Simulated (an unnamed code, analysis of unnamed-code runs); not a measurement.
# Preparing Li2O (Fm-3m) as a host crystal, part 2 of 2

Aim: the runs on the perfect crystal Li2O (Fm-3m) that a defect calculation needs first.

unnamed code; plane-wave PAW DFT, PBE; relaxation of the defect-free supercell from its symmetric sites (the session's first sound run).

So far: Starting point; Defect free supercell relaxed from its symmetric sites.

## Step 3: Defect free supercell relaxed from displaced atoms

This step: plane-wave PAW DFT, PBE; relaxation of the defect-free supercell from random displacements, a test of the host's stability (unnamed code).

File pristine.rattled/input.yaml:

```yaml
crystal:
  lattice:
    - [0.0, 6.9386015106, 6.9386015106]
    - [6.9386015106, 0.0, 6.9386015106]
    - [9.2514686808, 9.2514686808, 0.0]
  atoms:
    - { symbol: Li, position: [0.25, 0.25, 0.1875] }
    - { symbol: Li, position: [0.0833333333, 0.0833333333, 0.0625] }
    - { symbol: O, position: [0.0, 0.0, 0.0] }
    - { symbol: Li, position: [0.25, 0.25, 0.4375] }
    - { symbol: Li, position: [0.0833333333, 0.0833333333, 0.3125] }
    - { symbol: O, position: [0.0, 0.0, 0.25] }
    - { symbol: Li, position: [0.25, 0.25, 0.6875] }
    - { symbol: Li, position: [0.0833333333, 0.0833333333, 0.5625] }
    - { symbol: O, position: [0.0, 0.0, 0.5] }
    - { symbol: Li, position: [0.25, 0.25, 0.9375] }
    - { symbol: Li, position: [0.0833333333, 0.0833333333, 0.8125] }
    - { symbol: O, position: [0.0, 0.0, 0.75] }
    - { symbol: Li, position: [0.25, 0.5833333333, 0.1875] }
    - { symbol: Li, position: [0.0833333333, 0.4166666667, 0.0625] }
    - { symbol: O, position: [0.0, 0.3333333333, 0.0] }
    - { symbol: Li, position: [0.25, 0.5833333333, 0.4375] }
    - { symbol: Li, position: [0.0833333333, 0.4166666667, 0.3125] }
    - { symbol: O, position: [0.0, 0.3333333333, 0.25] }
    - { symbol: Li, position: [0.25, 0.5833333333, 0.6875] }
    - { symbol: Li, position: [0.0833333333, 0.4166666667, 0.5625] }
    - { symbol: O, position: [0.0, 0.3333333333, 0.5] }
    - { symbol: Li, position: [0.25, 0.5833333333, 0.9375] }
    - { symbol: Li, position: [0.0833333333, 0.4166666667, 0.8125] }
    - { symbol: O, position: [0.0, 0.3333333333, 0.75] }
    - { symbol: Li, position: [0.25, 0.9166666667, 0.1875] }
    - { symbol: Li, position: [0.0833333333, 0.75, 0.0625] }
    - { symbol: O, position: [0.0, 0.6666666667, 0.0] }
    - { symbol: Li, position: [0.25, 0.9166666667, 0.4375] }
    - { symbol: Li, position: [0.0833333333, 0.75, 0.3125] }
    - { symbol: O, position: [0.0, 0.6666666667, 0.25] }
[... 72 atom lines left out ...]
    - { symbol: Li, position: [0.9166666667, 0.9166666667, 0.6875] }
    - { symbol: Li, position: [0.75, 0.75, 0.5625] }
    - { symbol: O, position: [0.6666666667, 0.6666666667, 0.5] }
    - { symbol: Li, position: [0.9166666667, 0.9166666667, 0.9375] }
    - { symbol: Li, position: [0.75, 0.75, 0.8125] }
    - { symbol: O, position: [0.6666666667, 0.6666666667, 0.75] }
basis:
  ecutwfc: 420
  xc_grid: 2
hamiltonian:
  xc: pbe
kpoints:
  mp_grid: { grid: [1, 1, 1] }
scf:
  occupations: { method: fermi_dirac, width: 0.01 }
  max_iter: 80
output:
  forces: true
relax:
  f_tol: 0.01
  max_steps: 120
  random_displacement: { amplitude: 0.08, seed: 57 }
checkpoint:
  write: "../pristine.rattled.run"
  compress: false
  write_wavefunctions: false
  write_every: 100000
```

Launch:

```bash
dft run input.yaml --threads 4 --pin off --max-ram 7536MiB --backend cpu --events-out ev --progress --plain --runs-dir out
```

Numbers of over 12 decimals in the logs are rounded to 6 here.

The program printed:

```text
[...]
Crystal: 108 atoms, lattice volume = 890.809 Å³
Basis set: ecut = 420 eV, 17457 PW (Γ), exchange–correlation on 144×144×180 points (8 copies of the dense FFT grid, shifted against one another)
Bands: 324, of which v1, the nominal top of the filled ones, is band 216 counted from 1 (215 counted from 0)
Symmetry: 1 space group operations
k-points: 1
[...]
SCF iter   1: F=—  HF=-35272.402707 eV  |F-HF|=—  |Δ(HF+E_count)|=         —  Δρ=8.83e-4  dr2=5.64e-3  ethr=1.77e-3  ⟨swp⟩=6.0  Hψ=1414  notcnv=0  defer=58
[...]
SCF iter   6: F=-35272.393824 eV  HF=-35272.393824 eV  |F-HF|=9.46e-9  |Δ(HF+E_count)|=   5.05e-8  Δρ=2.35e-6  dr2=5.50e-8  ethr=1.55e-10  ⟨swp⟩=2.0  Hψ=744  notcnv=0
SCF 1 converged in 6 iterations: F = -35272.393824 eV  dr2 = 5.50e-8
[...]
relax step   1: F+E_penalty+E_count = -35272.39382353 eV  Δ(F+E_penalty+E_count) = +0.000e0 eV  max|allowed force component| = 9.254e-1 eV/Å  Δτ_max = 0.0000 Å  (6 SCF iters, dr2 threshold 2.50e-6 eV, accepted)
[... the SCF cycles and remarks between the steps are left out from here to the last step ...]
relax step   2: F+E_penalty+E_count = -35273.68734724 eV  Δ(F+E_penalty+E_count) = -1.294e0 eV  max|allowed force component| = 5.194e-1 eV/Å  Δτ_max = 0.0547 Å  (6 SCF iters, dr2 threshold 5.35e-5 eV, accepted)
relax step   3: F+E_penalty+E_count = -35274.63031802 eV  Δ(F+E_penalty+E_count) = -9.430e-1 eV  max|allowed force component| = 1.625e-2 eV/Å  Δτ_max = 0.0803 Å  (6 SCF iters, dr2 threshold 1.69e-5 eV, accepted)
relax step   4: F+E_penalty+E_count = -35274.63031851 eV  Δ(F+E_penalty+E_count) = -4.851e-7 eV  max|allowed force component| = 1.625e-2 eV/Å  Δτ_max = 0.0000 Å  (6 SCF iters, accepted)
relax step   5: F+E_penalty+E_count = -35274.61496369 eV  Δ(F+E_penalty+E_count) = +1.535e-2 eV  max|allowed force component| = 4.246e-2 eV/Å  Δτ_max = 0.0097 Å  (6 SCF iters, rejected (line search))
SCF iter   1: F=—  HF=-35274.630965 eV  |F-HF|=—  |Δ(HF+E_count)|=         —  Δρ=1.02e-3  dr2=5.52e-3  ethr=1.29e-5  ⟨swp⟩=3.0  Hψ=537  notcnv=0  defer=101
[...]
SCF iter   6: F=-35274.631467 eV  HF=-35274.631467 eV  |F-HF|=9.68e-10  |Δ(HF+E_count)|=   2.86e-8  Δρ=6.61e-7  dr2=3.91e-9  ethr=1.31e-11  ⟨swp⟩=2.0  Hψ=696  notcnv=0
SCF 6 converged in 6 iterations: F = -35274.631467 eV  dr2 = 3.91e-9
relax step   6: F+E_penalty+E_count = -35274.63146705 eV  Δ(F+E_penalty+E_count) = -1.149e-3 eV  max|allowed force component| = 5.837e-3 eV/Å  Δτ_max = 0.0046 Å  (6 SCF iters, accepted)
SCF converged after 6 iterations
Free energy (F): -35274.631467 eV
[...]
Internal energy: -35274.631467 eV  (E = F + TS)
E sigma→0 (E₀):  -35274.631467 eV
Fermi energy:    5.536790 eV
[...]
--- Forces (eV/Å), atoms counted from 1 ---
  atom   1  Li    -0.00389589     0.00284263    -0.00106095
  atom   2  Li    -0.00021563    -0.00183206    -0.00131882
  atom   3  O      0.00084690    -0.00075499     0.00048145
  atom   4  Li     0.00341026    -0.00404948     0.00107055
  atom   5  Li     0.00301840     0.00148872    -0.00386729
  atom   6  O      0.00126830     0.00090277     0.00369066
  atom   7  Li     0.00000866     0.00415227     0.00486496
  atom   8  Li     0.00050245    -0.00022870     0.00004428
  atom   9  O     -0.00043898    -0.00135465     0.00325280
  atom  10  Li    -0.00081815    -0.00173139     0.00105285
  atom  11  Li    -0.00217333    -0.00141985     0.00185733
  atom  12  O      0.00040823     0.00112044    -0.00253000
  atom  13  Li     0.00063909     0.00305757    -0.00048315
  atom  14  Li    -0.00237977     0.00070255    -0.00130405
  atom  15  O      0.00065234     0.00022310    -0.00213315
  atom  16  Li     0.00278372    -0.00002168     0.00048752
  atom  17  Li    -0.00500238    -0.00163240    -0.00332403
  atom  18  O      0.00144141    -0.00164210     0.00331101
  atom  19  Li     0.00205092    -0.00097825    -0.00066675
  atom  20  Li     0.00205501     0.00395458     0.00237108
  atom  21  O     -0.00118274    -0.00076154     0.00114545
  atom  22  Li    -0.00450483    -0.00110172     0.00096824
  atom  23  Li     0.00038637     0.00062729     0.00242971
  atom  24  O      0.00174657     0.00114752    -0.00362260
  atom  25  Li     0.00185104    -0.00392581    -0.00050270
  atom  26  Li    -0.00056054     0.00203036     0.00449985
  atom  27  O      0.00123670     0.00089411    -0.00381351
  atom  28  Li     0.00034413    -0.00131662    -0.00163966
  atom  29  Li    -0.00176471     0.00147593     0.00044799
  atom  30  O      0.00172057    -0.00191611    -0.00140886
  atom  31  Li    -0.00229689     0.00040128     0.00015306
  atom  32  Li     0.00254853    -0.00014759    -0.00171922
  atom  33  O      0.00081201    -0.00248907     0.00030561
  atom  34  Li     0.00030046     0.00027272     0.00130679
  atom  35  Li    -0.00193166    -0.00166687     0.00115821
  atom  36  O     -0.00168480     0.00110420    -0.00042177
  atom  37  Li     0.00154890    -0.00417958    -0.00006427
  atom  38  Li    -0.00361949    -0.00067212    -0.00199541
  atom  39  O      0.00310342     0.00439626     0.00038689
  atom  40  Li     0.00314658     0.00332644    -0.00099082
  atom  41  Li     0.00246259     0.00212274     0.00003884
  atom  42  O     -0.00088815     0.00024161     0.00205595
  atom  43  Li    -0.00476196     0.00009468    -0.00064669
  atom  44  Li     0.00015718    -0.00362577    -0.00038756
  atom  45  O     -0.00191031     0.00034576     0.00292422
  atom  46  Li     0.00406444     0.00132232    -0.00198874
  atom  47  Li    -0.00348871     0.00165125     0.00323340
  atom  48  O      0.00233603     0.00079813    -0.00251927
  atom  49  Li    -0.00187135    -0.00030120     0.00229201
  atom  50  Li     0.00097055    -0.00169255    -0.00102973
  atom  51  O      0.00237551     0.00235645    -0.00232892
  atom  52  Li    -0.00229123    -0.00080189     0.00095163
  atom  53  Li     0.00122574     0.00333044     0.00090921
  atom  54  O      0.00043715     0.00107762     0.00013357
  atom  55  Li     0.00492913    -0.00130851    -0.00045727
  atom  56  Li     0.00194272    -0.00086012     0.00253765
  atom  57  O     -0.00522738    -0.00295510    -0.00211424
  atom  58  Li    -0.00017463     0.00148429     0.00246565
  atom  59  Li    -0.00458739    -0.00128889    -0.00092399
  atom  60  O      0.00224325     0.00097175    -0.00300081
  atom  61  Li     0.00289929    -0.00230893    -0.00013987
  atom  62  Li     0.00174435    -0.00021606    -0.00130226
  atom  63  O     -0.00023462    -0.00088521    -0.00072474
  atom  64  Li     0.00003273     0.00157012    -0.00092897
  atom  65  Li    -0.00140900    -0.00076309     0.00108786
  atom  66  O     -0.00158770    -0.00055717     0.00054258
  atom  67  Li    -0.00217111    -0.00494215     0.00230672
  atom  68  Li    -0.00004552     0.00105573    -0.00091675
  atom  69  O     -0.00099214    -0.00076246    -0.00015303
  atom  70  Li    -0.00437692     0.00132321    -0.00030492
  atom  71  Li     0.00002160     0.00411210    -0.00011812
  atom  72  O      0.00176618    -0.00109457     0.00054033
  atom  73  Li    -0.00082013     0.00169671    -0.00070701
  atom  74  Li     0.00007362     0.00197370    -0.00030167
  atom  75  O     -0.00007924    -0.00060237     0.00118356
  atom  76  Li     0.00209459     0.00469403    -0.00052000
  atom  77  Li     0.00068868    -0.00252063    -0.00024626
  atom  78  O      0.00035254    -0.00126210     0.00076430
  atom  79  Li    -0.00118884    -0.00134311     0.00334719
  atom  80  Li    -0.00431240     0.00152314    -0.00145414
  atom  81  O      0.00223899     0.00125664     0.00267498
  atom  82  Li    -0.00321519    -0.00501662     0.00269273
  atom  83  Li     0.00329565    -0.00083872    -0.00009457
  atom  84  O      0.00107967     0.00342031    -0.00235860
  atom  85  Li    -0.00041837    -0.00173621     0.00147258
  atom  86  Li    -0.00224891     0.00261047     0.00015874
  atom  87  O      0.00202316     0.00012840     0.00035615
  atom  88  Li    -0.00279085     0.00583747     0.00171246
  atom  89  Li    -0.00063235     0.00408076    -0.00314973
  atom  90  O      0.00057760    -0.00305793     0.00072972
  atom  91  Li     0.00195254     0.00019701    -0.00035709
  atom  92  Li     0.00106664    -0.00252676     0.00058573
  atom  93  O     -0.00082386    -0.00365102     0.00125695
  atom  94  Li     0.00056591    -0.00239022     0.00174020
  atom  95  Li     0.00182101    -0.00122693    -0.00236001
  atom  96  O     -0.00194301     0.00155454    -0.00142434
  atom  97  Li     0.00011003     0.00377379    -0.00119147
  atom  98  Li     0.00113923     0.00194310     0.00088138
  atom  99  O      0.00258203     0.00013505    -0.00126352
  atom 100  Li    -0.00170563    -0.00332369    -0.00582490
  atom 101  Li    -0.00095753     0.00193790    -0.00045093
  atom 102  O      0.00042854    -0.00089259    -0.00108336
  atom 103  Li     0.00340250    -0.00099678     0.00015686
  atom 104  Li    -0.00466512     0.00200378    -0.00274608
  atom 105  O      0.00077652    -0.00039704    -0.00005369
  atom 106  Li     0.00041236    -0.00284117     0.00047797
  atom 107  Li    -0.00069645    -0.00390204     0.00021443
  atom 108  O      0.00089960     0.00001106     0.00069053
  max |Σ_I F_I| component: 4.46e-5 eV/Å
--- Relaxed structure (6 steps of the walk, 5 accepted, 0 SCFs on fresh bases) ---
  F+E_penalty+E_count = -35274.63146705 eV   max|allowed force component| = 5.837e-3 eV/Å
  atoms:
    - { symbol: Li, position: [0.250120, 0.250378, 0.187297] }
    - { symbol: Li, position: [0.083966, 0.083440, 0.061965] }
    - { symbol: O, position: [0.000371, 6.852120744109633e-5, -0.000376] }
    - { symbol: Li, position: [0.250550, 0.249692, 0.437363] }
    - { symbol: Li, position: [0.084004, 0.083549, 0.311699] }
    - { symbol: O, position: [0.000417, 8.459336939608349e-5, 0.249582] }
    - { symbol: Li, position: [0.250048, 0.250094, 0.687217] }
    - { symbol: Li, position: [0.083681, 0.083573, 0.561890] }
    - { symbol: O, position: [0.000424, 8.263025043336945e-5, 0.499583] }
    - { symbol: Li, position: [0.250326, 0.250101, 0.937288] }
    - { symbol: Li, position: [0.083691, 0.083489, 0.812055] }
    - { symbol: O, position: [0.000396, 0.000101, 0.749586] }
    - { symbol: Li, position: [0.250282, 0.583508, 0.187144] }
    - { symbol: Li, position: [0.083770, 0.416949, 0.061909] }
    - { symbol: O, position: [0.000410, 0.333466, -0.000401] }
    - { symbol: Li, position: [0.250381, 0.583221, 0.437245] }
    - { symbol: Li, position: [0.083786, 0.417000, 0.312100] }
    - { symbol: O, position: [0.000378, 0.333460, 0.249589] }
    - { symbol: Li, position: [0.250428, 0.583277, 0.687249] }
    - { symbol: Li, position: [0.083657, 0.416878, 0.561758] }
    - { symbol: O, position: [0.000358, 0.333435, 0.499611] }
    - { symbol: Li, position: [0.250276, 0.583462, 0.937412] }
    - { symbol: Li, position: [0.083773, 0.416802, 0.811896] }
    - { symbol: O, position: [0.000416, 0.333434, 0.749568] }
    - { symbol: Li, position: [0.250545, 0.916491, 0.187274] }
    - { symbol: Li, position: [0.083586, 0.750185, 0.061998] }
    - { symbol: O, position: [0.000409, 0.666792, -0.000413] }
    - { symbol: Li, position: [0.250341, 0.916750, 0.437291] }
    - { symbol: Li, position: [0.083669, 0.750256, 0.311944] }
    - { symbol: O, position: [0.000368, 0.666805, 0.249591] }
    - { symbol: Li, position: [0.250162, 0.916853, 0.687273] }
    - { symbol: Li, position: [0.084026, 0.750053, 0.561829] }
    - { symbol: O, position: [0.000418, 0.666786, 0.499579] }
    - { symbol: Li, position: [0.250301, 0.916588, 0.937304] }
    - { symbol: Li, position: [0.083841, 0.750110, 0.811942] }
    - { symbol: O, position: [0.000424, 0.666757, 0.749593] }
    - { symbol: Li, position: [0.583872, 0.249822, 0.187352] }
    - { symbol: Li, position: [0.417052, 0.083725, 0.061993] }
    - { symbol: O, position: [0.333695, 0.000145, -0.000447] }
    - { symbol: Li, position: [0.583665, 0.250080, 0.437117] }
    - { symbol: Li, position: [0.417157, 0.083502, 0.311747] }
    - { symbol: O, position: [0.333726, 0.000120, 0.249585] }
    - { symbol: Li, position: [0.583448, 0.250205, 0.687440] }
    - { symbol: Li, position: [0.417328, 0.083353, 0.562043] }
    - { symbol: O, position: [0.333691, 9.993639751254557e-5, 0.499613] }
    - { symbol: Li, position: [0.583837, 0.250042, 0.937044] }
    - { symbol: Li, position: [0.416844, 0.083684, 0.811923] }
    - { symbol: O, position: [0.333701, 0.000116, 0.749589] }
    - { symbol: Li, position: [0.583484, 0.583390, 0.187373] }
    - { symbol: Li, position: [0.417362, 0.416687, 0.061910] }
    - { symbol: O, position: [0.333743, 0.333531, -0.000442] }
    - { symbol: Li, position: [0.583599, 0.583310, 0.437436] }
    - { symbol: Li, position: [0.417000, 0.416847, 0.311826] }
    - { symbol: O, position: [0.333749, 0.333435, 0.249578] }
    - { symbol: Li, position: [0.583922, 0.583251, 0.687161] }
    - { symbol: Li, position: [0.417150, 0.416638, 0.561947] }
    - { symbol: O, position: [0.333726, 0.333424, 0.499603] }
    - { symbol: Li, position: [0.583568, 0.583405, 0.937170] }
    - { symbol: Li, position: [0.416998, 0.417103, 0.812006] }
    - { symbol: O, position: [0.333701, 0.333486, 0.749579] }
    - { symbol: Li, position: [0.583768, 0.916530, 0.187215] }
    - { symbol: Li, position: [0.417259, 0.750152, 0.061808] }
    - { symbol: O, position: [0.333732, 0.666781, -0.000416] }
    - { symbol: Li, position: [0.583568, 0.916803, 0.437224] }
    - { symbol: Li, position: [0.417094, 0.750122, 0.312056] }
    - { symbol: O, position: [0.333730, 0.666760, 0.249591] }
    - { symbol: Li, position: [0.583717, 0.916605, 0.687518] }
    - { symbol: Li, position: [0.417107, 0.750236, 0.561959] }
    - { symbol: O, position: [0.333760, 0.666745, 0.499607] }
    - { symbol: Li, position: [0.583442, 0.916960, 0.937272] }
    - { symbol: Li, position: [0.417087, 0.750249, 0.811745] }
    - { symbol: O, position: [0.333753, 0.666775, 0.749597] }
    - { symbol: Li, position: [0.916906, 0.250136, 0.187233] }
    - { symbol: Li, position: [0.750362, 0.083548, 0.061842] }
    - { symbol: O, position: [0.667052, 8.34816764759827e-5, -0.000422] }
    - { symbol: Li, position: [0.917002, 0.250063, 0.437085] }
    - { symbol: Li, position: [0.750662, 0.083311, 0.311998] }
    - { symbol: O, position: [0.667074, 6.967954261655196e-5, 0.249578] }
    - { symbol: Li, position: [0.916972, 0.249926, 0.687381] }
    - { symbol: Li, position: [0.750247, 0.083766, 0.561988] }
    - { symbol: O, position: [0.667060, 0.000111, 0.499602] }
    - { symbol: Li, position: [0.916972, 0.249929, 0.937505] }
    - { symbol: Li, position: [0.750629, 0.083322, 0.811809] }
    - { symbol: O, position: [0.667022, 0.000175, 0.749585] }
    - { symbol: Li, position: [0.916959, 0.583299, 0.187375] }
    - { symbol: Li, position: [0.750276, 0.417031, 0.061899] }
    - { symbol: O, position: [0.667129, 0.333384, -0.000424] }
    - { symbol: Li, position: [0.916613, 0.583657, 0.437313] }
    - { symbol: Li, position: [0.750358, 0.417022, 0.311855] }
    - { symbol: O, position: [0.667072, 0.333405, 0.249601] }
    - { symbol: Li, position: [0.917069, 0.583414, 0.687162] }
    - { symbol: Li, position: [0.750631, 0.416622, 0.561920] }
    - { symbol: O, position: [0.667054, 0.333431, 0.499624] }
    - { symbol: Li, position: [0.917102, 0.583216, 0.937299] }
    - { symbol: Li, position: [0.750691, 0.416832, 0.811873] }
    - { symbol: O, position: [0.667094, 0.333470, 0.749583] }
    - { symbol: Li, position: [0.916934, 0.916835, 0.187175] }
    - { symbol: Li, position: [0.750442, 0.750108, 0.061838] }
    - { symbol: O, position: [0.667068, 0.666758, -0.000425] }
    - { symbol: Li, position: [0.917174, 0.916834, 0.437327] }
    - { symbol: Li, position: [0.750366, 0.750278, 0.311882] }
    - { symbol: O, position: [0.667052, 0.666758, 0.249599] }
    - { symbol: Li, position: [0.917119, 0.916538, 0.687171] }
    - { symbol: Li, position: [0.750357, 0.750533, 0.561896] }
    - { symbol: O, position: [0.667054, 0.666815, 0.499580] }
    - { symbol: Li, position: [0.916993, 0.916614, 0.937307] }
    - { symbol: Li, position: [0.750571, 0.750064, 0.812048] }
    - { symbol: O, position: [0.667102, 0.666777, 0.749585] }
```

Wall time 20 s (4 threads of Intel Xeon Platinum 8488C (Sapphire Rapids), shared host); peak memory 1.2 GiB.

Step by step:

```csv
step,energy less that of the first step (eV),largest force component (eV/Å)
1,0.0000,0.9254
2,-1.2935,0.5194
3,-2.2365,0.0163
4,-2.2365,0.0162
5,-2.2211,0.0425
6,-2.2376,0.0058
```

Relaxation step 5 was tried and not accepted.

The relaxation ends 21 meV an atom lower than the displaced start, with a largest force component of 0.0058 eV/Å.

## Step 4: What came out

```json
{"supercell relaxed in its symmetry less the displaced and relaxed one": "0.001 eV"}
```

In words: The energy fell by 2.238 eV from the randomly displaced start; the atoms end within 0.005 Å of the sites as typed, once the mean shift is taken out. The displaced cell ends within 0.01 eV of the symmetric one relaxed in its symmetry, so no lower structure shows in this supercell. All at zero temperature.

[Logs are printed without paths, hosts, clocks, repeated set-up lines and the standing remarks that a program may print on its own settings, such as how far it seeks lower states.]

[Hosts, paths, dates, database ids (printed as entryN), source tags and the programs' standing remarks are cut or masked in the printed files.]

[Runs of the host that timed out are not shown.]

[For some hosts the program warned that the k-mesh of the response run may be too coarse for force constants and the static dielectric constant; such warnings are not always shown.]
